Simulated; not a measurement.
**YP (model cell, started as wurtzite): phonons and vibrational spectra**

How does YP (model cell, started as wurtzite) vibrate, and is this structure a minimum?

Program: an electronic-structure code. Level of theory: DFT PBEsol, scalar-relativistic, plane waves, PAW. Results are calculated unless marked as measured.

The structure was built from a prototype and need not be the compound's stable phase.

## 1. Set-up

It takes space group P6_3mc (No. 186, hexagonal). The conventional cell has a = 4.375 Å, b = 4.375 Å, c = 7.144 Å, α = 90.00°, β = 90.00°, γ = 120.00°. Nearest to Y lie 4 P at 2.68 Å. Nearest to P lie 4 Y at 2.68 Å. Farther neighbours are not listed.

Coordinates:

```cif
data_structure
_symmetry_space_group_name_H-M 'P 1'
_symmetry_Int_Tables_number 1
_cell_length_a 4.3748
_cell_length_b 4.3748
_cell_length_c 7.1440
_cell_angle_alpha 90.000
_cell_angle_beta 90.000
_cell_angle_gamma 120.000
_cell_volume 118.41
loop_
_atom_site_label
_atom_site_type_symbol
_atom_site_fract_x
_atom_site_fract_y
_atom_site_fract_z
_atom_site_occupancy
Y1 Y 0.33333 0.66667 0.00000 1
Y2 Y 0.66667 0.33333 0.50000 1
P3 P 0.33333 0.66667 0.37500 1
P4 P 0.66667 0.33333 0.87500 1
```

## 2. Relaxation, k-mesh 6×6×4, smearing width 0.02 eV

The cell and atoms are relaxed, since residual forces and stress would shift the frequencies.

input.yaml reads:

```yaml
crystal:
  lattice:
    - [4.37479, 0.0, 0.0]
    - [-2.18739, 3.78868, 0.0]
    - [0.0, 0.0, 7.14403]
  atoms:
    - { symbol: "Y", position: [0.333333, 0.666667, 0.0] }
    - { symbol: "Y", position: [0.666667, 0.333333, 0.5] }
    - { symbol: P, position: [0.333333, 0.666667, 0.375] }
    - { symbol: P, position: [0.666667, 0.333333, 0.875] }
kpoints:
  mp_grid: { grid: [6, 6, 4] }
hamiltonian:
  xc: pbesol
scf:
  occupations: { method: gaussian, width: 0.02 }
output:
  forces: true
  stress: true
  eigenvalues: true
  write_density: true
  write_potential: true
  elf: true
  volumetric_format: npy
relax:
  adjacent_minimum: "off"
  f_tol: 0.005
  max_steps: 80
  cell: { stress_tol: 0.05 }
```

Command:

```bash
$ dft run input.yaml --threads 4 --pin off --max-ram 7168MiB --backend cpu --events-out ev --progress --plain --runs-dir out
```

Numbers of over 12 decimals in the logs are rounded to 6 here.

Output:

```text
Warning: the atoms were moved onto the symmetric positions of the space group found under crystal.symmetry.tolerance 1.0e-5 (fractional; no operation is sought that the atoms, as they stand in a round, miss by more than twice it, and no atom is moved by as much as it), and the run uses the moved positions. Before a round's move an operation carried an atom to 4.37e-6 Å from where it should land, the largest such dist [...]
Engine: dft, aarch64-unknown-linux-gnu
Pseudopotentials: kind: paw
Pseudopotential: Y, paw, valence charge 11, recommended cutoff 420 eV (normal), Y.paw
Pseudopotential: P, paw, valence charge 5, recommended cutoff 420 eV (normal), P.paw
Functional definition: PBEsol
  exchange = pbesol_x
  correlation = pbesol_c
Crystal: 4 atoms, lattice volume = 118.410 Å³
Basis set: ecut = 420 eV, 2297 PW (Γ), exchange–correlation on 60×60×96 points (8 copies of the dense FFT grid, shifted against one another)
Bands: 20, of which v1, the nominal top of the filled ones, is band 16 counted from 1 (15 counted from 0)
Symmetry: 12 space group operations
Space group: P63mc (ITA 186), of the structure as read, at distance tolerance 4.9e-5 Å
k-points: 21 of 144 (time reversal used)
Non-local potential: Y, projectors of the file, l = 0: 3, l = 1: 2, l = 2: 2, l = 3: 1
Non-local potential: P, projectors of the file, l = 0: 2, l = 1: 2, l = 2: 2
PAW form: soft (Blöchl's): semilocal exchange-correlation on the pseudo side does not see the compensation charge
PAW frozen core: Y, regenerated for the run's functional, and the local potential with it (the file was generated under x = pbe(κ = 0.804, μ = 0.219515), c = pbe(β = 0.066725))
PAW frozen core: P, regenerated for the run's functional, and the local potential with it (the file was generated under x = pbe(κ = 0.804, μ = 0.219515), c = pbe(β = 0.066725))
PAW one-centre angular grid: Y, 590 points (default); XC on 64 Gauss nodes
PAW one-centre angular grid: P, 110 points (default); XC on 64 Gauss nodes
Initial density: superposition of atomic densities (neutral atoms: chi_scale 0, normalization atom), corrected by the library's trained network
Initial wavefunctions: pseudopotential atomic-orbital guess
Functional: x = pbesol(κ = 0.804, μ = 0.123457), c = pbesol(β = 0.046)
SCF iter   1: F=—  HF=-9074.596878 eV  |F-HF|=—  |Δ(HF+E_count)|=         —  Δρ=2.83e-3  dr2=1.69e-2  ethr=1.77e-3  ⟨swp⟩=7.2  Hψ=2356  notcnv=0
preconditioner: auto → Resta (q_TF=auto, 2.194 Å⁻¹)  ε∞=6.8  [insulator: Δε(μ)=1.718 eV  Ē_g=5.678 eV  σ=0.020 eV  W_gap=1.00  n_scr=22 (ndim 8)  ℏωp=13.6 eV  f_vac=0.005  D(μ)=0.00/eV (n_scr^D=0)  ε∞_Penn≈6.8]
SCF iter   2: F=—  HF=-9074.592229 eV  |F-HF|=—  |Δ(HF+E_count)|=   4.65e-3  Δρ=1.38e-3  dr2=3.35e-3  ethr=5.30e-5  ⟨swp⟩=2.4  Hψ=809  notcnv=0
SCF iter   3: F=—  HF=-9074.591598 eV  |F-HF|=—  |Δ(HF+E_count)|=   6.31e-4  Δρ=3.37e-4  dr2=2.26e-4  ethr=1.05e-5  ⟨swp⟩=2.0  Hψ=561  notcnv=0
SCF iter   4: F=—  HF=-9074.591595 eV  |F-HF|=—  |Δ(HF+E_count)|=   3.36e-6  Δρ=7.20e-5  dr2=6.92e-6  ethr=7.06e-7  ⟨swp⟩=2.3  Hψ=624  notcnv=0
SCF iter   5: F=—  HF=-9074.591599 eV  |F-HF|=—  |Δ(HF+E_count)|=   3.83e-6  Δρ=1.62e-5  dr2=5.48e-7  ethr=2.16e-8  ⟨swp⟩=2.5  Hψ=669  notcnv=0
SCF iter   6: F=-9074.591599 eV  HF=-9074.591599 eV  |F-HF|=4.49e-8  |Δ(HF+E_count)|=   4.45e-7  Δρ=5.00e-6  dr2=4.82e-8  ethr=3.13e-10  ⟨swp⟩=11.2  Hψ=3103  notcnv=0
SCF 1 converged in 6 iterations: F = -9074.591599 eV  dr2 = 4.82e-8
  greatest PAW one-centre occupation: 0.993 electrons in one spin orbital (limit 2), on the Y atom at site 1 (counted from 0), in its partial waves of l = 0
relax step   1: F+E_penalty+E_count = -9074.59159923 eV  Δ(F+E_penalty+E_count) = +0.000e0 eV  max|allowed force component| = 1.860e-1 eV/Å  Δτ_max = 0.0000 Å  P = +0.584 GPa  Ω = 118.410 Å³  (6 SCF iters, dr2 threshold 1.00e-7 eV, accepted)
Crystal: 4 atoms, lattice volume = 120.411 Å³
Basis set: ecut = 420 eV, 2369 PW (Γ), exchange–correlation on 60×60×96 points (8 copies of the dense FFT grid, shifted against one another)
Initial density: handed on by an earlier stage of this run
Initial wavefunctions: those handed on with the density
iter 1 solved again at ethr=5.29e-5 eV; its pass at ethr=3.10e-3 eV (dr2=1.69e-2 eV) is discarded
SCF iter   1: F=—  HF=-9074.712455 eV  |F-HF|=—  |Δ(HF+E_count)|=         —  Δρ=5.16e-3  dr2=1.70e-2  ethr=5.29e-5  ⟨swp⟩=2.1  Hψ=3357  notcnv=0
preconditioner: auto → Resta (q_TF=auto, 2.188 Å⁻¹)  ε∞=6.6  [insulator: Δε(μ)=1.922 eV  Ē_g=5.727 eV  σ=0.020 eV  W_gap=1.00  n_scr=22 (ndim 8)  ℏωp=13.5 eV  f_vac=0.013  D(μ)=0.00/eV (n_scr^D=0)  ε∞_Penn≈6.6]
SCF iter   2: F=—  HF=-9074.713249 eV  |F-HF|=—  |Δ(HF+E_count)|=   7.94e-4  Δρ=2.85e-3  dr2=5.87e-3  ethr=5.29e-5  ⟨swp⟩=1.9  Hψ=511  notcnv=0
SCF iter   3: F=—  HF=-9074.714704 eV  |F-HF|=—  |Δ(HF+E_count)|=   1.45e-3  Δρ=3.60e-4  dr2=2.91e-4  ethr=1.83e-5  ⟨swp⟩=2.2  Hψ=649  notcnv=0
SCF iter   4: F=—  HF=-9074.714831 eV  |F-HF|=—  |Δ(HF+E_count)|=   1.27e-4  Δρ=1.19e-4  dr2=2.55e-5  ethr=9.08e-7  ⟨swp⟩=2.1  Hψ=588  notcnv=0
SCF iter   5: F=—  HF=-9074.714844 eV  |F-HF|=—  |Δ(HF+E_count)|=   1.28e-5  Δρ=2.94e-5  dr2=1.80e-6  ethr=7.96e-8  ⟨swp⟩=2.6  Hψ=650  notcnv=0
SCF iter   6: F=-9074.714845 eV  HF=-9074.714845 eV  |F-HF|=8.05e-8  |Δ(HF+E_count)|=   1.40e-6  Δρ=8.05e-6  dr2=1.13e-7  ethr=1.25e-9  ⟨swp⟩=11.7  Hψ=3343  notcnv=0
SCF 2 converged in 6 iterations: F = -9074.714845 eV  dr2 = 1.13e-7
relax step   2: F+E_penalty+E_count = -9074.71484538 eV  Δ(F+E_penalty+E_count) = -1.232e-1 eV  max|allowed force component| = 1.523e-1 eV/Å  Δτ_max = 0.0674 Å  P = -0.989 GPa  Ω = 120.411 Å³  energy of the carried Pulay correction = -1.234e-4 eV  (6 SCF iters, dr2 threshold 4.00e-7 eV, accepted)
Crystal: 4 atoms, lattice volume = 117.312 Å³
Basis set: ecut = 420 eV, 2307 PW (Γ), exchange–correlation on 60×60×96 points (8 copies of the dense FFT grid, shifted against one another)
iter 1 solved again at ethr=4.42e-5 eV; its pass at ethr=3.10e-3 eV (dr2=1.41e-2 eV) is discarded
SCF iter   1: F=—  HF=-9074.895161 eV  |F-HF|=—  |Δ(HF+E_count)|=         —  Δρ=4.88e-3  dr2=1.43e-2  ethr=4.42e-5  ⟨swp⟩=2.1  Hψ=3235  notcnv=0
preconditioner: auto → Resta (q_TF=auto, 2.197 Å⁻¹)  ε∞=6.6  [insulator: Δε(μ)=1.965 eV  Ē_g=5.811 eV  σ=0.020 eV  W_gap=1.00  n_scr=22 (ndim 8)  ℏωp=13.7 eV  f_vac=0.007  D(μ)=0.00/eV (n_scr^D=0)  ε∞_Penn≈6.6]
SCF iter   2: F=—  HF=-9074.895115 eV  |F-HF|=—  |Δ(HF+E_count)|=   4.56e-5  Δρ=2.68e-3  dr2=4.71e-3  ethr=4.42e-5  ⟨swp⟩=2.0  Hψ=485  notcnv=0
SCF iter   3: F=—  HF=-9074.895706 eV  |F-HF|=—  |Δ(HF+E_count)|=   5.91e-4  Δρ=3.10e-4  dr2=2.09e-4  ethr=1.47e-5  ⟨swp⟩=2.3  Hψ=667  notcnv=0
SCF iter   4: F=—  HF=-9074.895743 eV  |F-HF|=—  |Δ(HF+E_count)|=   3.70e-5  Δρ=9.25e-5  dr2=1.73e-5  ethr=6.54e-7  ⟨swp⟩=2.0  Hψ=569  notcnv=0
SCF iter   5: F=—  HF=-9074.895746 eV  |F-HF|=—  |Δ(HF+E_count)|=   3.19e-6  Δρ=2.50e-5  dr2=1.12e-6  ethr=5.42e-8  ⟨swp⟩=2.0  Hψ=551  notcnv=0
SCF iter   6: F=-9074.895747 eV  HF=-9074.895747 eV  |F-HF|=3.19e-8  |Δ(HF+E_count)|=   7.29e-7  Δρ=6.15e-6  dr2=7.20e-8  ethr=1.25e-9  ⟨swp⟩=11.3  Hψ=3213  notcnv=0
SCF 3 converged in 6 iterations: F = -9074.895747 eV  dr2 = 7.20e-8
relax step   3: F+E_penalty+E_count = -9074.89574722 eV  Δ(F+E_penalty+E_count) = -1.809e-1 eV  max|allowed force component| = 3.245e-1 eV/Å  Δτ_max = 0.0670 Å  P = -0.688 GPa  Ω = 117.312 Å³  energy of the carried Pulay correction = +6.860e-5 eV  (6 SCF iters, dr2 threshold 4.00e-7 eV, accepted)
[... from here on, the SCF cycles and remarks between the steps are left out ...]
relax step   4: F+E_penalty+E_count = -9075.17770099 eV  Δ(F+E_penalty+E_count) = -2.820e-1 eV  max|allowed force component| = 5.099e-1 eV/Å  Δτ_max = 0.0803 Å  P = -0.607 GPa  Ω = 113.709 Å³  energy of the carried Pulay correction = +2.982e-4 eV  (6 SCF iters, dr2 threshold 4.00e-7 eV, accepted)
relax step   5: F+E_penalty+E_count = -9075.53213638 eV  Δ(F+E_penalty+E_count) = -3.544e-1 eV  max|allowed force component| = 5.614e-1 eV/Å  Δτ_max = 0.0929 Å  P = -0.076 GPa  Ω = 109.584 Å³  energy of the carried Pulay correction = +5.700e-4 eV  (6 SCF iters, dr2 threshold 4.00e-7 eV, accepted)
relax step   6: F+E_penalty+E_count = -9075.76679789 eV  Δ(F+E_penalty+E_count) = -2.347e-1 eV  max|allowed force component| = 1.992e-1 eV/Å  Δτ_max = 0.1660 Å  P = +1.542 GPa  Ω = 106.192 Å³  energy of the carried Pulay correction = +8.010e-4 eV  (6 SCF iters, dr2 threshold 4.00e-7 eV, accepted)
relax step   7: F+E_penalty+E_count = -9075.63582959 eV  Δ(F+E_penalty+E_count) = +1.310e-1 eV  max|allowed force component| = 1.366e-1 eV/Å  Δτ_max = 0.0274 Å  P = -2.065 GPa  Ω = 111.713 Å³  energy of the carried Pulay correction = +4.285e-4 eV  (6 SCF iters, dr2 threshold 4.00e-7 eV, rejected (line search))
relax step   8: F+E_penalty+E_count = -9075.78697630 eV  Δ(F+E_penalty+E_count) = -2.018e-2 eV  max|allowed force component| = 1.765e-3 eV/Å  Δτ_max = 0.0268 Å  P = +0.070 GPa  Ω = 108.120 Å³  energy of the carried Pulay correction = +6.688e-4 eV  (9 SCF iters, accepted)
relax step   9: F+E_penalty+E_count = -9075.78702016 eV  Δ(F+E_penalty+E_count) = -4.386e-5 eV  max|allowed force component| = 3.336e-4 eV/Å  Δτ_max = 0.0003 Å  P = -0.000 GPa  Ω = 108.240 Å³  energy of the carried Pulay correction = +6.607e-4 eV  (4 SCF iters, dr2 threshold 3.17e-8 eV, accepted)
relax step  10: F+E_penalty+E_count = -9075.78908361 eV  Δ(F+E_penalty+E_count) = -2.063e-3 eV  max|allowed force component| = 3.333e-4 eV/Å  Δτ_max = 0.0000 Å  P = +0.036 GPa  Ω = 108.240 Å³  stress off target by 5.44e-2 GPa  SCF on the basis re-selected at this cell (its energy is not comparable with the rows above)  (5 SCF iters)
relax step  11: F+E_penalty+E_count = -9075.78909145 eV  Δ(F+E_penalty+E_count) = -7.843e-6 eV  max|allowed force component| = 1.035e-5 eV/Å  Δτ_max = 0.0001 Å  P = +0.001 GPa  Ω = 108.300 Å³  energy of the carried Pulay correction = -3.895e-6 eV  (4 SCF iters, dr2 threshold 7.40e-9 eV, accepted)
iter 1 solved again at ethr=2.26e-8 eV; its pass at ethr=3.10e-3 eV (dr2=7.22e-6 eV) is discarded
SCF iter   1: F=—  HF=-9075.789090 eV  |F-HF|=—  |Δ(HF+E_count)|=         —  Δρ=3.28e-6  dr2=1.67e-9  ethr=2.26e-8  ⟨swp⟩=4.3  Hψ=3783  notcnv=0
SCF iter   2: F=—  HF=-9075.789097 eV  |F-HF|=—  |Δ(HF+E_count)|=   6.46e-6  Δρ=9.25e-7  dr2=1.34e-9  ethr=5.23e-12  ⟨swp⟩=3.5  Hψ=920  notcnv=0
SCF iter   3: F=—  HF=-9075.789097 eV  |F-HF|=—  |Δ(HF+E_count)|=   1.08e-9  Δρ=3.56e-7  dr2=5.63e-11  ethr=4.18e-12  ⟨swp⟩=2.9  Hψ=752  notcnv=0
SCF iter   4: F=-9075.789097 eV  HF=-9075.789097 eV  |F-HF|=1.27e-11  |Δ(HF+E_count)|=  6.68e-10  Δρ=6.02e-8  dr2=3.89e-12  ethr=1.00e-12  ⟨swp⟩=7.5  Hψ=2070  notcnv=0
SCF 12 converged in 4 iterations: F = -9075.789097 eV  dr2 = 3.89e-12
relax step  12: F+E_penalty+E_count = -9075.78909679 eV  Δ(F+E_penalty+E_count) = -5.343e-6 eV  max|allowed force component| = 1.041e-5 eV/Å  Δτ_max = 0.0000 Å  P = +0.001 GPa  Ω = 108.300 Å³  stress off target by 1.68e-3 GPa  SCF on the basis re-selected at this cell (its energy is not comparable with the rows above)  (4 SCF iters)
basis re-selected at this cell: Δ(F+E_penalty+E_count) = -5.343e-6 eV, ΔP = +0.000 GPa vs the last step (what re-selecting the basis moved, of the pressure what is left beyond the Pulay correction that the steps carried, after the strain that the cell walked since its last selection, with what the two solves' SCF thresholds leave and, on support functions, any second-order correction that the steps lacked; it is no m [...]
SCF converged after 4 iterations
Free energy (F): -9075.789097 eV
Harris-Foulkes:  -9075.789097 eV  (|F-HF|=1.27e-11)
Internal energy: -9075.788940 eV  (E = F + TS)
E sigma→0 (E₀):  -9075.789018 eV
Entropy (-TS):   -0.000157 eV (-0.039 meV/atom)
Fermi energy:    7.200048 eV
--- Per-component energies (eV) ---
  E_band       = -261.569105
  E_kinetic    = 752.270299
  E_local      = -1597.804631  (includes V_loc(G=0)·N_el)
  E_nonlocal   = 171.617452
  E_hartree    = 528.687006
  E_xc         = -467.573965
  E_vxc        = -520.450727  (∫ρ·V_xc dr)
  E_paw        = -6655.319079  (= ΣΔE_a)
  E_vpaw       = -124.575561  (= ΣTr[D̂ρ^β])
  E_aug_tail   = 0.000011  (compensation charges beyond the density's cutoff)
  E_ewald      = -1808.055772
  E_core_change = 0.389738  (= ΣΔE_core)
  E_smearing   = -0.000157  (= −TS)
  E_closure    = 0.000000  (closes the sum)
  Σ components = -9075.789097   (vs F -9075.789097, Δ=0.00e0)
--- Forces (eV/Å), atoms counted from 1 ---
  atom   1  Y     -0.00000000     0.00000000     0.00001041
  atom   2  Y     -0.00000000    -0.00000000     0.00001041
  atom   3  P      0.00000000     0.00000000    -0.00001042
  atom   4  P      0.00000000    -0.00000000    -0.00001042
  max |Σ_I F_I| component: 2.34e-8 eV/Å
--- Stress (GPa, compression-positive) ---
        0.001681      -0.000000       0.000000
       -0.000000       0.001681      -0.000000
        0.000000      -0.000000      -0.000661
  P = ⅓ Tr σ = 0.0009 GPa (0.009 kbar)
--- Band table (eV; the first three rows and the last of 21) ---
  k-point 0: bands = [... 12 lower, 5.1907, 5.4375, 5.4375, 7.7796, 8.4900, 8.4900, 9.0230, 10.5850]
  k-point 1: bands = [... 12 lower, 5.1167, 5.2516, 5.2516, 6.0916, 9.1881, 9.1881, 9.4265, 11.3635]
  k-point 2: bands = [... 12 lower, 5.0729, 5.0729, 5.0729, 5.0729, 10.2738, 10.2738, 10.6848, 10.6848]
  k-point 20: bands = [... 12 lower, 5.3034, 5.3034, 5.7779, 5.7779, 8.6779, 8.6779, 10.7473, 10.7473]
--- Relaxed structure (10 steps of the walk, 9 accepted, 2 SCFs on fresh bases) ---
  F+E_penalty+E_count = -9075.78909679 eV   max|allowed force component| = 1.041e-5 eV/Å   (the final SCF, on the basis selected at the relaxed cell)
  cell:  # Å, volume = 108.3000 Å³
    - [4.746844, -3.1322547956119047e-6, 1.1302051771678202e-17]
    - [-2.373419, 4.110889, -9.031406337258085e-18]
    - [1.8456239226446994e-17, -6.374142921459524e-18, 5.549937]
  atoms:
    - { symbol: Y, position: [0.333333, 0.666667, -0.062500] }
    - { symbol: Y, position: [0.666667, 0.333333, 0.437500] }
    - { symbol: P, position: [0.333333, 0.666667, 0.437500] }
    - { symbol: P, position: [0.666667, 0.333333, 0.937500] }
```

Wall time 16 s (4 threads of Arm Neoverse V2, shared host); peak memory 0.4 GiB.

The steps of the relaxation:

| step | energy less that of the first step (eV) | largest force component (eV/Å) | pressure (GPa) | volume (Å³) |
| --- | --- | --- | --- | --- |
| 1 | 0.0000 | 0.1860 | 0.58 | 118.41 |
| 2 | -0.1232 | 0.1523 | -0.99 | 120.41 |
| 3 | -0.3041 | 0.3245 | -0.69 | 117.31 |
| 4 | -0.5861 | 0.5099 | -0.61 | 113.71 |
| 5 | -0.9405 | 0.5614 | -0.08 | 109.58 |
| 6 | -1.1752 | 0.1992 | 1.54 | 106.19 |
| 7 | -1.0442 | 0.1366 | -2.07 | 111.71 |
| 8 | -1.1954 | 0.0018 | 0.07 | 108.12 |
| 9 | -1.1954 | 0.0003 | 0.00 | 108.24 |
| 10* | -1.1975 | 0.0003 | 0.04 | 108.24 |
| 11 | -1.1975 | 0.0000 | 0.00 | 108.30 |
| 12* | -1.1975 | 0.0000 | 0.00 | 108.30 |

Relaxation steps marked * repeat the geometry before them on a plane-wave basis chosen anew for their cell, so energy and pressure can jump there. Relaxation step 7 was tried and not accepted.

Forces are held to the 12 operations that the run works with; a distortion that breaks them can't arise in this run.

| cell as run | before | after | change |
| --- | --- | --- | --- |
| a (Å) | 4.375 | 4.747 | +8.5 % |
| b (Å) | 4.375 | 4.747 | +8.5 % |
| c (Å) | 7.144 | 5.550 | -22.3 % |
| volume (Å³/atom) | 29.60 | 27.08 | -8.5 % |

The atoms that moved most (Å, as changes of fractional coordinates times the final cell):

| atom | dx | dy | dz | length |
| --- | --- | --- | --- | --- |
| Y2 | 0.000 | 0.000 | -0.347 | 0.347 |
| P3 | 0.000 | 0.000 | 0.347 | 0.347 |
| P4 | 0.000 | 0.000 | 0.347 | 0.347 |
| Y1 | 0.000 | 0.000 | -0.347 | 0.347 |

Final coordinates:

```cif
data_structure
_symmetry_space_group_name_H-M 'P 1'
_symmetry_Int_Tables_number 1
_cell_length_a 4.7468
_cell_length_b 4.7468
_cell_length_c 5.5499
_cell_angle_alpha 90.000
_cell_angle_beta 90.000
_cell_angle_gamma 120.000
_cell_volume 108.30
loop_
_atom_site_label
_atom_site_type_symbol
_atom_site_fract_x
_atom_site_fract_y
_atom_site_fract_z
_atom_site_occupancy
Y1 Y 0.33333 0.66667 0.93750 1
Y2 Y 0.66667 0.33333 0.43750 1
P3 P 0.33333 0.66667 0.43750 1
P4 P 0.66667 0.33333 0.93750 1
```

Numbers from this step:

| Property | Result |
| --- | --- |
| pressure | 9.00e-4 GPa |
| volume per atom | 27.08 Å³ |
| gap on the k-mesh | 0 eV |

Valence density in the ac plane at fractional y = 0.333, with atoms of Y and P within 0.2 Å of it. It is the smooth field of the valence electrons, not physical close to the nuclei.

Ten steps, logarithmic in the rise over the least value, from '_' (0.0 e/Å³) to '@' (3.6 e/Å³), each cell a mean:
```
::......::--++**++..==**++==
::......::--++**++==++**++--
..______..::==++******++==--
..________::--==++++++==--::
__________..::--======--::..
..............--==++++--::..
..::::::....::++##%%##**--..
::::::::::::==##@@@@@@%%++::
::------::--++%%@@@@@@@@**--
::::----::--==%%@@@@@@%%**--
::::::::::::--**%%@@%%##==::
............::==++****==::..
__________..::--======--::..
__________..::====++++==--::
..______..::--++******++==::
::........--==****++****++--
```
Columns run along a (4.7 Å), rows up along c (5.5 Å). Atoms in or near the plane, at fractional coordinates: Y at (0.67, 0.44), P at (0.67, 0.94).

ELF in the ac plane at fractional y = 0.333, with atoms of Y and P within 0.2 Å of it. It is the smooth field of the valence electrons, not physical close to the nuclei.

Values, 16 rows by 14 columns, each cell a mean:
```
0.24 0.07 0.06 0.06 0.19 0.58 0.82 0.74 0.18 0.01 0.07 0.65 0.83 0.69
0.23 0.07 0.05 0.05 0.18 0.57 0.81 0.78 0.34 0.08 0.22 0.72 0.83 0.68
0.21 0.05 0.03 0.04 0.16 0.52 0.78 0.83 0.74 0.61 0.70 0.82 0.80 0.63
0.18 0.06 0.04 0.05 0.14 0.39 0.66 0.78 0.81 0.82 0.82 0.79 0.70 0.48
0.16 0.15 0.15 0.15 0.15 0.21 0.32 0.41 0.44 0.45 0.45 0.42 0.35 0.24
0.23 0.35 0.41 0.37 0.25 0.14 0.10 0.13 0.25 0.33 0.28 0.15 0.10 0.12
0.34 0.55 0.62 0.58 0.39 0.14 0.09 0.37 0.67 0.77 0.71 0.44 0.14 0.10
0.41 0.66 0.71 0.69 0.47 0.17 0.22 0.73 0.84 0.80 0.83 0.77 0.36 0.12
0.43 0.69 0.74 0.72 0.50 0.19 0.36 0.83 0.74 0.47 0.67 0.83 0.52 0.15
0.42 0.68 0.73 0.71 0.49 0.18 0.30 0.79 0.80 0.66 0.76 0.81 0.45 0.13
0.38 0.61 0.67 0.64 0.44 0.15 0.14 0.56 0.80 0.83 0.82 0.63 0.23 0.10
0.28 0.45 0.52 0.48 0.32 0.14 0.07 0.17 0.40 0.53 0.46 0.22 0.08 0.10
0.17 0.21 0.24 0.22 0.18 0.17 0.20 0.24 0.27 0.29 0.28 0.25 0.21 0.18
0.16 0.09 0.07 0.08 0.14 0.32 0.53 0.67 0.71 0.72 0.71 0.68 0.58 0.38
0.20 0.05 0.03 0.04 0.16 0.47 0.74 0.82 0.81 0.78 0.81 0.83 0.77 0.57
0.23 0.06 0.04 0.05 0.17 0.55 0.80 0.82 0.54 0.27 0.44 0.79 0.82 0.67
```
Columns run along a (4.7 Å), rows up along c (5.5 Å). Atoms in or near the plane, at fractional coordinates: Y at (0.67, 0.44), P at (0.67, 0.94).

Electrostatic potential energy in the ac plane at fractional y = 0.333, with atoms of Y and P within 0.2 Å of it. With pseudopotentials it is smooth inside the atoms' cores, unlike the true potential.

Values in eV, 16 rows by 14 columns, each cell a mean:
```
  7   6   5   5   7   8   4 -22 -51 -54 -54 -29  -1   7
  8   6   5   6   7   8   5 -16 -46 -54 -50 -22   1   8
  8   7   7   7   8   9   7  -2 -20 -32 -25  -5   6   9
 10   9   8   9   9  10   9   7   2  -1   1   6   9  10
 10  10  10  10  10  10   9   8   6   5   6   7   9  10
 10  11  11  11  10   9   7   4   0  -3  -1   3   6   9
 10  10  11  11  10   8   4  -6 -20 -27 -23  -9   2   7
  9  10  10  10   9   6  -1 -23 -42 -49 -45 -27  -6   5
  8   9  10  10   9   5  -5 -33 -50 -54 -53 -37 -11   4
  8  10  10  10   9   6  -3 -28 -47 -53 -50 -33  -9   4
  9  10  10  10   9   7   2 -14 -31 -39 -34 -17  -1   6
 10  11  11  11  10   9   6   1  -7 -11  -9  -1   5   8
 10  10  10  10  10  10   9   7   5   4   4   6   8  10
 10   9   9   9  10  10  10   8   5   3   4   7   9  10
  9   8   7   8   9   9   8   3  -8 -15 -10   1   7   9
  8   7   6   6   8   8   6  -9 -37 -49 -42 -15   3   8
```
Columns run along a (4.7 Å; values clipped at the 3rd and 97th percentile), rows up along c (5.5 Å). Atoms in or near the plane, at fractional coordinates: Y at (0.67, 0.44), P at (0.67, 0.94).

In this step the volume went from 29.60 to 27.08 Å³/atom.

[end of part 1 of 2]

[Logs are printed without paths, hosts, clocks, repeated set-up lines and the standing remarks that a program may print on its own settings, such as how far it seeks lower states.]

[Hosts, paths, dates, database ids (printed as entryN), source tags and the programs' standing remarks are cut or masked in the printed files.]
